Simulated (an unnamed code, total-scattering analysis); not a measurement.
# What would a diffractometer see in MgCl2 at 1050 K?

The model: ab initio molecular dynamics with the unnamed code (PBE-D3(BJ), plane waves, PAW default files, Langevin thermostat, no spin, fixed volume), at a lowered cutoff of 330 eV. The average runs over 0.93 ps of 72 atoms, so shells between rare elements are rough. Mean temperature 1030 K, largest m.s.d. 1.63 Å², energy drift -7 meV an atom (last third less first, no steady trend), Langevin friction 10 ps⁻¹; the first quarter of the run is discarded. Preparation: a classical melt of SiO2 with the elements renamed and the cell rescaled, then 0.3 ps at 1560 K with a cheaper basis and a friction of 10 ps⁻¹ (mean temperature of the first stage 1895 K), too short to forget the start in full. So short a stretch relaxes bonds and nearest shells but still remembers its start. The density is set to 1.670 g/cm³. Composition: Mg 33.3, Cl 66.7 atom %. Production: 124 frames 0.0075 ps apart at 1050 K, fixed volume.

S(Q) is the Faber–Ziman total, Σ ci cj fi fj (Sij − 1)/⟨f⟩² + 1. Below 4 Å⁻¹ the partials are summed on the cell's own reciprocal vectors (from 0.48 Å⁻¹) and folded with a Gaussian of σ = 0.10 Å⁻¹; above it they are transforms of g(r) out to 8.9 Å, tapered over the last 40 %. The fold lowers sharp peaks, and with so few vectors their positions are good to about 0.1 Å⁻¹. X-rays take neutral-atom form factors, neutrons coherent lengths (Mg 5.375, Cl 9.5792 fm). G(r) = 4πrρ₀[g(r) − 1] carries the resolution of a Lorch-windowed transform up to 20 Å⁻¹. The patterns are simulated, not measured. The cell is small: beyond half the box only the part of each shell inside it is counted, and low-Q values rest on few vectors.

Predict the maxima of S(Q) and G(r), and the first shells.

Density 1.670 g/cm³, ρ₀ = 0.0317 Å⁻³. Mean square displacements over the run: Mg 1.32, Cl 1.63 Å² (damped by the Langevin friction of 10 ps⁻¹); the sample is a liquid as far as so short a run tells.

Maxima of S(Q), Q in Å⁻¹ (height): X-ray: 2.00 (1.17), 3.49 (1.31), 5.69 (1.12); neutron: 2.00 (1.33), 3.58 (1.29), 5.67 (1.11). Weak or low-Q maxima rest on few vectors and may or may not be a real pre-peak: X-ray 1.19 (0.52), neutron 1.18 (0.44).

```csv
Q (Å⁻¹),X-ray,neutron
0.60,0.21,0.17
0.90,0.30,0.25
1.20,0.52,0.44
1.50,0.42,0.37
1.80,0.84,0.90
2.10,1.15,1.29
2.40,0.95,0.95
2.70,0.84,0.80
3.00,1.01,0.95
3.30,1.23,1.18
3.60,1.30,1.29
3.90,1.09,1.11
4.20,0.85,0.87
4.50,0.78,0.79
4.80,0.84,0.85
5.10,0.97,0.97
5.40,1.08,1.08
5.70,1.12,1.11
6.00,1.09,1.08
6.30,1.04,1.03
6.60,0.98,0.98
6.90,0.94,0.94
7.20,0.93,0.94
7.50,0.96,0.96
7.80,1.00,1.00
8.10,1.02,1.02
8.40,1.04,1.04
8.70,1.04,1.04
9.00,1.02,1.02
9.30,0.99,0.99
9.60,0.98,0.98
9.90,0.98,0.98
```

Maxima of G(r), r in Å (Å⁻²): X-ray: 2.39 (1.14), 3.79 (0.71), 7.09 (0.25); neutron: 2.38 (0.94), 3.76 (0.87), 7.08 (0.31).

```csv
pair,first peak (Å),g there,first minimum (Å),g there,neighbours,X-ray weight (f = Z),neutron weight
Mg–Cl,2.35,6.9,3.42,0.24,"4.5 Cl per Mg, 2.3 Mg per Cl",0.39,0.34
Cl–Cl,3.75,2.4,5.04,0.59,11.1,0.55,0.61
Mg–Mg,4.06,2.1,5.20,0.69,5.3,0.07,0.05
```

Bonded neighbours (only these pairs count: cutoffs Mg–Cl 3.42 Å): Mg: 3 1.4 %, 4 56 %, 5 33 %, 6 8.9 %; Cl: 2 76 %, 3 24 %, 4 0.6 %. Cl–Mg–Cl peak at 98° and Mg–Cl–Mg peak at 110°. These counts come from 15 frames.

Unlike atoms are nearest: the pair functions peak at 2.35 Å (Mg–Cl) and 3.75 Å (Cl–Cl). The ratio of these peaks, 1.59 (±0.04), compares with 1.73 for a triangle, 1.63 for a tetrahedron and 1.41 for an octahedron, and Mg has 4.5 anions.

Wall times in the study that this comes from, which may hold more runs than are used here (unnamed code, PBE-D3(BJ), MgCl2, 72 atoms, k-mesh 1×1×1), all on 4 threads of Arm Neoverse V2, shared host:

| run | cutoff | wall time |
| --- | --- | --- |
| dynamics stopped short of 137 steps | 320 eV | 16 min |
| dynamics stopped short of 534 steps | 330 eV | 67 min |

[Logs are printed without paths, hosts, clocks, repeated set-up lines and the standing remarks that a program may print on its own settings, such as how far it seeks lower states.]
